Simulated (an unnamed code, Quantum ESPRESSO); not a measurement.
# Charging H-GaAs-Cl chair, 1 layer, part 2 of 5

Aim: potential against charge for H-GaAs-Cl chair, 1 layer facing a metal electrode, and the capacitance that follows.

Quantum ESPRESSO 7.5; plane-wave DFT, PBE, GBRV ultrasoft pseudopotentials; geometry by the unnamed code with PAW datasets.

So far: Set-up; Relaxation with the unnamed code.

**3. Ground state: charge -0.0411 e**

ESM with bc3 puts vacuum below and a metal electrode at the cell's upper end, z = c/2, which holds the counter charge and sets the zero of potential. tot_charge counts missing electrons, so a negative value adds electrons. The energies and forces that the log prints for charged cells are not used here.

Level of this step: plane-wave DFT, PBE, GBRV ultrasoft pseudopotentials (Quantum ESPRESSO 7.5).

The input, q0.in:

```
&control
  prefix = 'q0'
  outdir = './out'
  pseudo_dir = './pseudo'
  calculation = 'scf'
  tprnfor = .true.
/
&system
  ibrav = 0
  nat = 4
  ntyp = 4
  ecutwfc = 40
  ecutrho = 200
  occupations = 'smearing'
  smearing = 'fd'
  degauss = 0.004
  assume_isolated = 'esm'
  esm_bc = 'bc3'
  tot_charge = -0.0411
/
&electrons
  conv_thr = 1e-08
  mixing_beta = 0.4
  electron_maxstep = 120
  mixing_mode = 'local-TF'
/
ATOMIC_SPECIES
  Cl  35.4500  cl_pbe_v1.4.uspp.F.UPF
  As  74.9216  as_pbe_v1.uspp.F.UPF
  Ga  69.7230  ga_pbe_v1.4.uspp.F.UPF
  H   1.0080  h_pbe_v1.4.uspp.F.UPF
CELL_PARAMETERS angstrom
  4.10739765937668 0.00000000000000 0.00000000000000
  -2.05369882968834 3.55711071646495 -0.00000000000000
  0.00000000000000 -0.00000000000000 20.54333333330000
ATOMIC_POSITIONS crystal
  Cl  0.666666666667 0.333333333333 -0.013002715865
  As  0.666666666667 0.333333333333 0.093478339219
  Ga  0.333333333333 0.666666666667 0.131212694988
  H   0.333333333333 0.666666666667 0.207713084193
K_POINTS automatic
  24 24 1 0 0 0
```

Command:

```console
OMP_NUM_THREADS=1 mpirun -n 4 pw.x -nk 4 -in q0.in > q0.out
```

The program printed:

```text
Program PWSCF v.7.5 starts
[citation notice left out]

     Parallel version (MPI & OpenMP), running on       4 processor cores
     Number of MPI processes:                 4
     Threads/MPI process:                     1

     MPI processes distributed on     1 nodes
[...]
Current dimensions of program PWSCF are:
     Max number of different atomic species (ntypx) = 10
     Max number of k-points (npk) =  40000
     Max angular momentum in pseudopotentials (lmaxx) =  4
     Message from routine setup:
     using ibrav=0 with symmetry is DISCOURAGED, use correct ibrav instead

     K-points division:     npool     =       4
     Subspace diagonalization in iterative solution of the eigenvalue problem:
     a serial algorithm will be used

     G-vector sticks info
     --------------------
     sticks:   dense  smooth     PW     G-vecs:    dense   smooth      PW
     Sum         835     673    199                96781    69253   11167

     Using Slab Decomposition

     bravais-lattice index     =            0
     lattice parameter (alat)  =       7.7619  a.u.
     unit-cell volume          =    2025.4972 (a.u.)^3
     number of atoms/cell      =            4
     number of atomic types    =            4
     number of electrons       =        32.04
     number of Kohn-Sham states=           20
     kinetic-energy cutoff     =      40.0000  Ry
     charge density cutoff     =     200.0000  Ry
     scf convergence threshold =      1.0E-08
     mixing beta               =       0.4000
     number of iterations used =            8  local-TF  mixing
     Exchange-correlation=  SLA  PW   PBX  PBC
                           (   1   4   3   4   0   0   0)

     Effective Screening Medium Method
     =================================
     Boundary Conditions: Vacuum-Slab-Metal
     total charge in unit cell        =  -0.0411
     grid points for fit at edges     =        4

     celldm(1)=   7.761857  celldm(2)=   0.000000  celldm(3)=   0.000000
     celldm(4)=   0.000000  celldm(5)=   0.000000  celldm(6)=   0.000000

     crystal axes: (cart. coord. in units of alat)
               a(1) = (   1.000000   0.000000   0.000000 )
               a(2) = (  -0.500000   0.866025  -0.000000 )
               a(3) = (   0.000000  -0.000000   5.001545 )

     reciprocal axes: (cart. coord. in units 2 pi/alat)
               b(1) = (  1.000000  0.577350  0.000000 )
               b(2) = ( -0.000000  1.154701  0.000000 )
               b(3) = ( -0.000000  0.000000  0.199938 )

     PseudoPot. # 1 for Cl read from file:
     ./pseudo/cl_pbe_v1.4.uspp.F.UPF
     Pseudo is Ultrasoft + core correction, Zval =  7.0
     Generated by new atomic code, or converted to UPF format
     Using radial grid of  909 points,  6 beta functions with:
                l(1) =   0
                l(2) =   0
                l(3) =   1
                l(4) =   1
                l(5) =   2
                l(6) =   2
     Q(r) pseudized with  8 coefficients,  rinner =    1.300   1.300   1.300
                                                       1.300   1.300

     PseudoPot. # 2 for As read from file:
     ./pseudo/as_pbe_v1.uspp.F.UPF
     Pseudo is Ultrasoft + core correction, Zval =  5.0
     Generated by new atomic code, or converted to UPF format
     Using radial grid of  875 points,  6 beta functions with:
                l(1) =   0
                l(2) =   0
                l(3) =   1
                l(4) =   1
                l(5) =   2
                l(6) =   2
     Q(r) pseudized with  8 coefficients,  rinner =    1.300   1.300   1.300
                                                       1.300   1.300

     PseudoPot. # 3 for Ga read from file:
     ./pseudo/ga_pbe_v1.4.uspp.F.UPF
     Pseudo is Ultrasoft + core correction, Zval = 19.0
     Generated by new atomic code, or converted to UPF format
     Using radial grid of  871 points,  6 beta functions with:
                l(1) =   0
                l(2) =   0
                l(3) =   1
                l(4) =   1
                l(5) =   2
                l(6) =   2
     Q(r) pseudized with  8 coefficients,  rinner =    1.250   1.250   1.250
                                                       1.250   1.250

     PseudoPot. # 4 for H  read from file:
     ./pseudo/h_pbe_v1.4.uspp.F.UPF
     Pseudo is Ultrasoft, Zval =  1.0
     Generated by new atomic code, or converted to UPF format
     Using radial grid of  615 points,  2 beta functions with:
                l(1) =   0
                l(2) =   0
     Q(r) pseudized with  8 coefficients,  rinner =    0.700

     atomic species   valence    mass     pseudopotential
     Cl                7.00    35.45000     Cl( 1.00)
     As                5.00    74.92160     As( 1.00)
     Ga               19.00    69.72300     Ga( 1.00)
     H                 1.00     1.00800     H ( 1.00)

      6 Sym. Ops. (no inversion) found

   Cartesian axes

     site n.     atom                  positions (alat units)
         1        Cl     tau(   1) = (   0.5000000   0.2886751  -0.0650337  )
         2        As     tau(   2) = (   0.5000000   0.2886751   0.4675361  )
         3        Ga     tau(   3) = (  -0.0000000   0.5773503   0.6562662  )
         4        H      tau(   4) = (  -0.0000000   0.5773503   1.0388863  )

     number of k points=    61  Fermi-Dirac smearing, width (Ry)=  0.0040
                       cart. coord. in units 2pi/alat
        k(    1) = (   0.0000000   0.0000000   0.0000000), wk =   0.0034722
        k(    2) = (   0.0000000   0.0481125   0.0000000), wk =   0.0208333
        k(    3) = (   0.0000000   0.0962250   0.0000000), wk =   0.0208333
        k(    4) = (   0.0000000   0.1443376   0.0000000), wk =   0.0208333
        k(    5) = (   0.0000000   0.1924501   0.0000000), wk =   0.0208333
        k(    6) = (   0.0000000   0.2405626   0.0000000), wk =   0.0208333
        k(    7) = (   0.0000000   0.2886751   0.0000000), wk =   0.0208333
        k(    8) = (   0.0000000   0.3367877   0.0000000), wk =   0.0208333
        k(    9) = (   0.0000000   0.3849002   0.0000000), wk =   0.0208333
        k(   10) = (   0.0000000   0.4330127   0.0000000), wk =   0.0208333
[...]
k(   61) = (   0.3333333   0.5773503   0.0000000), wk =   0.0069444

     Dense  grid:    96781 G-vectors     FFT dimensions: (  36,  36, 180)

     Smooth grid:    69253 G-vectors     FFT dimensions: (  32,  32, 160)

     Initial potential from superposition of free atoms

[...]
iteration #  9     ecut=    40.00 Ry     beta= 0.40
[...]
c_bands:  2 eigenvalues not converged
     c_bands:  2 eigenvalues not converged
     c_bands:  3 eigenvalues not converged
     c_bands:  2 eigenvalues not converged
[...]
negative rho (up, down):  4.601E-02 0.000E+00

[...]
total energy              =    -490.12978696 Ry
     estimated scf accuracy    <       0.01199093 Ry

     iteration # 10     ecut=    40.00 Ry     beta= 0.40
[...]
negative rho (up, down):  4.234E-02 0.000E+00

[...]
total energy              =    -490.12789931 Ry
     estimated scf accuracy    <       0.00674281 Ry

     iteration # 11     ecut=    40.00 Ry     beta= 0.40
[...]
c_bands:  1 eigenvalues not converged
     c_bands:  2 eigenvalues not converged
     c_bands:  1 eigenvalues not converged
     c_bands:  3 eigenvalues not converged
[...]
negative rho (up, down):  3.908E-02 0.000E+00

[...]
total energy              =    -490.12775194 Ry
     estimated scf accuracy    <       0.00443152 Ry

     iteration # 12     ecut=    40.00 Ry     beta= 0.40
[...]
c_bands:  4 eigenvalues not converged
     c_bands:  3 eigenvalues not converged
[...]
negative rho (up, down):  3.187E-02 0.000E+00

[...]
total energy              =    -490.12780240 Ry
     estimated scf accuracy    <       0.00203266 Ry

     iteration # 13     ecut=    40.00 Ry     beta= 0.40
[...]
c_bands:  1 eigenvalues not converged
     c_bands:  1 eigenvalues not converged
     c_bands:  2 eigenvalues not converged
[...]
negative rho (up, down):  3.133E-02 0.000E+00

[...]
total energy              =    -490.12867447 Ry
     estimated scf accuracy    <       0.00067296 Ry

     iteration # 14     ecut=    40.00 Ry     beta= 0.40
[...]
c_bands:  1 eigenvalues not converged
     c_bands:  1 eigenvalues not converged
     c_bands:  2 eigenvalues not converged
     c_bands:  1 eigenvalues not converged
     c_bands:  1 eigenvalues not converged
     c_bands:  1 eigenvalues not converged
[...]
negative rho (up, down):  2.938E-02 0.000E+00

[...]
total energy              =    -490.13146155 Ry
     estimated scf accuracy    <       0.00066001 Ry

[...]
iteration # 32     ecut=    40.00 Ry     beta= 0.40
[...]
c_bands:  1 eigenvalues not converged
[...]
negative rho (up, down):  1.417E-02 0.000E+00

[...]
total energy              =    -490.13618979 Ry
     estimated scf accuracy    <       0.00000076 Ry

     iteration # 33     ecut=    40.00 Ry     beta= 0.40
[...]
c_bands:  1 eigenvalues not converged
[...]
negative rho (up, down):  1.419E-02 0.000E+00

[...]
total energy              =    -490.13625902 Ry
     estimated scf accuracy    <       0.00000044 Ry

     iteration # 34     ecut=    40.00 Ry     beta= 0.40
[...]
c_bands:  1 eigenvalues not converged
[...]
negative rho (up, down):  1.416E-02 0.000E+00

[...]
total energy              =    -490.13624707 Ry
     estimated scf accuracy    <       0.00000036 Ry

     iteration # 35     ecut=    40.00 Ry     beta= 0.40
[...]
c_bands:  1 eigenvalues not converged
[...]
negative rho (up, down):  1.412E-02 0.000E+00

[...]
total energy              =    -490.13620346 Ry
     estimated scf accuracy    <       0.00000018 Ry

     iteration # 36     ecut=    40.00 Ry     beta= 0.40
[...]
negative rho (up, down):  1.413E-02 0.000E+00

[...]
total energy              =    -490.13622553 Ry
     estimated scf accuracy    <       0.00000006 Ry

     iteration # 37     ecut=    40.00 Ry     beta= 0.40
[...]
negative rho (up, down):  1.412E-02 0.000E+00

[...]
total energy              =    -490.13621936 Ry
     estimated scf accuracy    <       0.00000002 Ry

     iteration # 38     ecut=    40.00 Ry     beta= 0.40
[...]
negative rho (up, down):  1.412E-02 0.000E+00

[...]
total energy              =    -490.13621219 Ry
     estimated scf accuracy    <       0.00000002 Ry

     iteration # 39     ecut=    40.00 Ry     beta= 0.40
[...]
c_bands:  2 eigenvalues not converged
[...]
negative rho (up, down):  1.413E-02 0.000E+00

[...]
End of self-consistent calculation

          k = 0.0000 0.0000 0.0000 (  8689 PWs)   bands (ev):

   -96.1985 -96.1985 -96.1362 -17.8146 -16.6438 -16.6094 -16.6094 -16.5055
   -16.5055 -13.5824  -8.1532  -5.4214  -4.8207  -4.8207  -2.4654  -2.4654
    -1.2627   0.1583   1.2618   2.1600

          k = 0.0000 0.0481 0.0000 (  8657 PWs)   bands (ev):

   -96.1984 -96.1984 -96.1361 -17.8124 -16.6437 -16.6093 -16.6088 -16.5056
   -16.5055 -13.5694  -8.1523  -5.4288  -4.8588  -4.8281  -2.6456  -2.4910
    -1.0596   0.1648   1.2746   2.2128

          k = 0.0000 0.0962 0.0000 (  8647 PWs)   bands (ev):

   -96.1984 -96.1984 -96.1361 -17.8061 -16.6436 -16.6090 -16.6074 -16.5061
   -16.5057 -13.5307  -8.1504  -5.4558  -4.9680  -4.8498  -2.9907  -2.5628
    -0.6560   0.1827   1.3118   2.0309

          k = 0.0000 0.1443 0.0000 (  8653 PWs)   bands (ev):

   -96.1984 -96.1984 -96.1361 -17.7961 -16.6435 -16.6085 -16.6050 -16.5068
   -16.5059 -13.4672  -8.1512  -5.5219  -5.1241  -4.8844  -3.3288  -2.6685
    -0.2657   0.2108   1.3681   2.0047

          k = 0.0000 0.1925 0.0000 (  8641 PWs)   bands (ev):

   -96.1984 -96.1984 -96.1362 -17.7830 -16.6435 -16.6077 -16.6019 -16.5078
   -16.5063 -13.3803  -8.1608  -5.6704  -5.2678  -4.9298  -3.6097  -2.7931
    -0.0350   0.2715   1.4625   2.1174

          k = 0.0000 0.2406 0.0000 (  8615 PWs)   bands (ev):

   -96.1984 -96.1983 -96.1361 -17.7678 -16.6437 -16.6065 -16.5983 -16.5089
   -16.5066 -13.2725  -8.1884  -5.9069  -5.3629  -4.9830  -3.8255  -2.9230
    -0.0125   0.3632   1.6096   2.3776

[...]
the Fermi energy is    -0.7405 ev

!    total energy              =    -490.13621939 Ry
     estimated scf accuracy    <          6.6E-09 Ry
     smearing contrib. (-TS)   =      -0.00010544 Ry
     internal energy E=F+TS    =    -490.13611395 Ry

     The total energy is F=E-TS. E is the sum of the following terms:
     one-electron contribution =   -7478.44842916 Ry
     hartree contribution      =    3740.81020762 Ry
     xc contribution           =     -90.15455510 Ry
     ewald contribution        =    3337.65666268 Ry

     convergence has been achieved in  39 iterations

     negative rho (up, down):  1.413E-02 0.000E+00

     Forces acting on atoms (cartesian axes, Ry/au):

     atom    1 type  1   force =     0.00000000    0.00000000   -0.00279181
     atom    2 type  2   force =     0.00000000    0.00000000    0.00736342
     atom    3 type  3   force =     0.00000000    0.00000000   -0.00849633
     atom    4 type  4   force =     0.00000000    0.00000000    0.00384816

     Total force =     0.012207     Total SCF correction =     0.000648

[...]
=------------------------------------------------------------------------------=
   JOB DONE.
=------------------------------------------------------------------------------=
[...]
```

This step gave:

| Item | Value |
| --- | --- |
| Fermi energy | -0.7405 eV |
| vacuum line at the lower end of the cell, over the Fermi level | 4.417 eV |
| slope of the potential above | -0.5078 eV/Å |
| vacuum line at the upper end of the cell, over the Fermi level | 0.7413 eV |

Electrostatic potential energy of an electron; zero at the Fermi level. Potential energy, planar mean against z:

z (Å), potential energy, planar mean (eV) and a bar from the least value:
```
    -10.0        4.4 ################
     -9.5        4.4 ################
     -9.0        4.4 ################
     -8.5        4.4 ################
     -8.0        4.4 ################
     -7.5        4.4 ################
     -7.0        4.4 ################
     -6.5        4.4 ################
     -6.0        4.4 ################
     -5.5        4.4 ################
     -5.0        4.4 ################
     -4.5        4.4 ################
     -4.0        4.4 ################
     -3.5        4.4 ################
     -3.0        4.4 ################
     -2.5        4.4 ################
     -2.0        4.4 ################
     -1.5        4.0 ################
     -1.0        2.2 #############
     -0.5       -5.3 ####
      0.0       -5.2 ####
      0.5        1.2 ############
      1.0        0.3 ###########
      1.5        5.1 #################
      2.0       15.4 ##############################
      2.5       -8.2 
      3.0       -6.8 ##
      3.5       -0.4 ##########
      4.0        1.6 ############
      4.5        2.1 #############
      5.0        3.0 ##############
      5.5        3.1 ##############
      6.0        2.9 ##############
      6.5        2.7 ##############
      7.0        2.4 ##############
      7.5        2.2 #############
      8.0        1.9 #############
      8.5        1.6 #############
      9.0        1.4 ############
      9.5        1.1 ############
     10.0        0.9 ############
```

The run needed 39 iterations to bring the estimated error under 1e-08 Ry.

Inside the slab this potential holds the local part of the pseudopotentials, which can be repulsive at the nuclei; only its value in the vacuum has a meaning of its own.

Gauss's law asks for a slope of 180.95 q/A = -0.509 eV/Å in the gap; the run gives -0.508.

**4. SCF with pw.x: charge -0.0205 e**

The charge is stepped; where the run before has converged, its density is the start.

q1.in, as its differences from the input of step 3:

```diff
@@ -1,3 +1,3 @@
 &control
-  prefix = 'q0'
+  prefix = 'q1'
   outdir = './out'
@@ -18,3 +18,3 @@
   esm_bc = 'bc3'
-  tot_charge = -0.0411
+  tot_charge = -0.0205
 /
@@ -25,2 +25,3 @@
   mixing_mode = 'local-TF'
+  startingpot = 'file'
 /
```

Command:

```console
cp -r out/q0.save out/q1.save
OMP_NUM_THREADS=1 mpirun -n 4 pw.x -nk 4 -in q1.in > q1.out
```

The program printed:

```text
[banner, memory and clock lines left out]
Program PWSCF v.7.5 starts
[...]
Message from routine setup:
[...]
number of electrons       =        32.02
     number of Kohn-Sham states=           20
     kinetic-energy cutoff     =      40.0000  Ry
     charge density cutoff     =     200.0000  Ry
[...]
number of k points=    61  Fermi-Dirac smearing, width (Ry)=  0.0040
[...]
Dense  grid:    96781 G-vectors     FFT dimensions: (  36,  36, 180)
[...]
The initial density is read from file :
[...]
negative rho (up, down):  1.412E-02 0.000E+00
     Starting wfcs are   21 randomized atomic wfcs
[...]
negative rho (up, down):  1.413E-02 0.000E+00
[...]
estimated scf accuracy    <       0.00417593 Ry
[...]
negative rho (up, down):  1.419E-02 0.000E+00
[...]
estimated scf accuracy    <       0.00249197 Ry
[...]
negative rho (up, down):  1.403E-02 0.000E+00
[...]
estimated scf accuracy    <       0.00036306 Ry
[...]
negative rho (up, down):  1.392E-02 0.000E+00
[...]
estimated scf accuracy    <       0.00028225 Ry
[...]
negative rho (up, down):  1.385E-02 0.000E+00
[...]
estimated scf accuracy    <       0.00008532 Ry
[...]
negative rho (up, down):  1.390E-02 0.000E+00
[...]
estimated scf accuracy    <       0.00002039 Ry
[...]
negative rho (up, down):  1.391E-02 0.000E+00
[...]
estimated scf accuracy    <       0.00000563 Ry
[...]
negative rho (up, down):  1.392E-02 0.000E+00
[...]
estimated scf accuracy    <       0.00001722 Ry
[...]
negative rho (up, down):  1.400E-02 0.000E+00
[...]
estimated scf accuracy    <       0.00000808 Ry
[...]
negative rho (up, down):  1.408E-02 0.000E+00
[...]
estimated scf accuracy    <       0.00000135 Ry
[...]
negative rho (up, down):  1.412E-02 0.000E+00
[...]
estimated scf accuracy    <       0.00000027 Ry
[...]
negative rho (up, down):  1.412E-02 0.000E+00
[...]
estimated scf accuracy    <       0.00000009 Ry
[...]
negative rho (up, down):  1.413E-02 0.000E+00
[...]
estimated scf accuracy    <       0.00000002 Ry
[...]
negative rho (up, down):  1.414E-02 0.000E+00
[...]
estimated scf accuracy    <       0.00000002 Ry
[...]
negative rho (up, down):  1.415E-02 0.000E+00
[...]
the Fermi energy is    -2.5057 ev
!    total energy              =    -490.13379812 Ry
     estimated scf accuracy    <          2.1E-09 Ry
     smearing contrib. (-TS)   =      -0.00005164 Ry
     internal energy E=F+TS    =    -490.13374648 Ry
[...]
one-electron contribution =   -7474.87565994 Ry
     hartree contribution      =    3737.22961471 Ry
     xc contribution           =     -90.14436394 Ry
     ewald contribution        =    3337.65666268 Ry
     convergence has been achieved in  15 iterations
     negative rho (up, down):  1.415E-02 0.000E+00
[...]
Total force =     0.007728     Total SCF correction =     0.000243
[...]
```

Numbers from this step:

| Property | Result |
| --- | --- |
| Fermi energy | -2.506 eV |
| vacuum line at the lower end of the cell, over the Fermi level | 4.664 eV |
| slope of the potential above | -0.2534 eV/Å |
| vacuum line at the upper end of the cell, over the Fermi level | 2.506 eV |

The electrode's potential over the Fermi level goes from 0.741 to 2.506 eV, the far face's from 4.417 to 4.664 eV.

[end of part 2 of 5]

[Logs are printed without paths, hosts, clocks, repeated set-up lines and the standing remarks that a program may print on its own settings, such as how far it seeks lower states.]

[Hosts, paths, dates, database ids (printed as entryN), source tags and the programs' standing remarks are cut or masked in the printed files.]

[Maps of the electrostatic potential energy from the unnamed code leave out the sawtooth potential of an applied field or a dipole correction, so their vacuum need not be flat; planar profiles and work functions include it.]
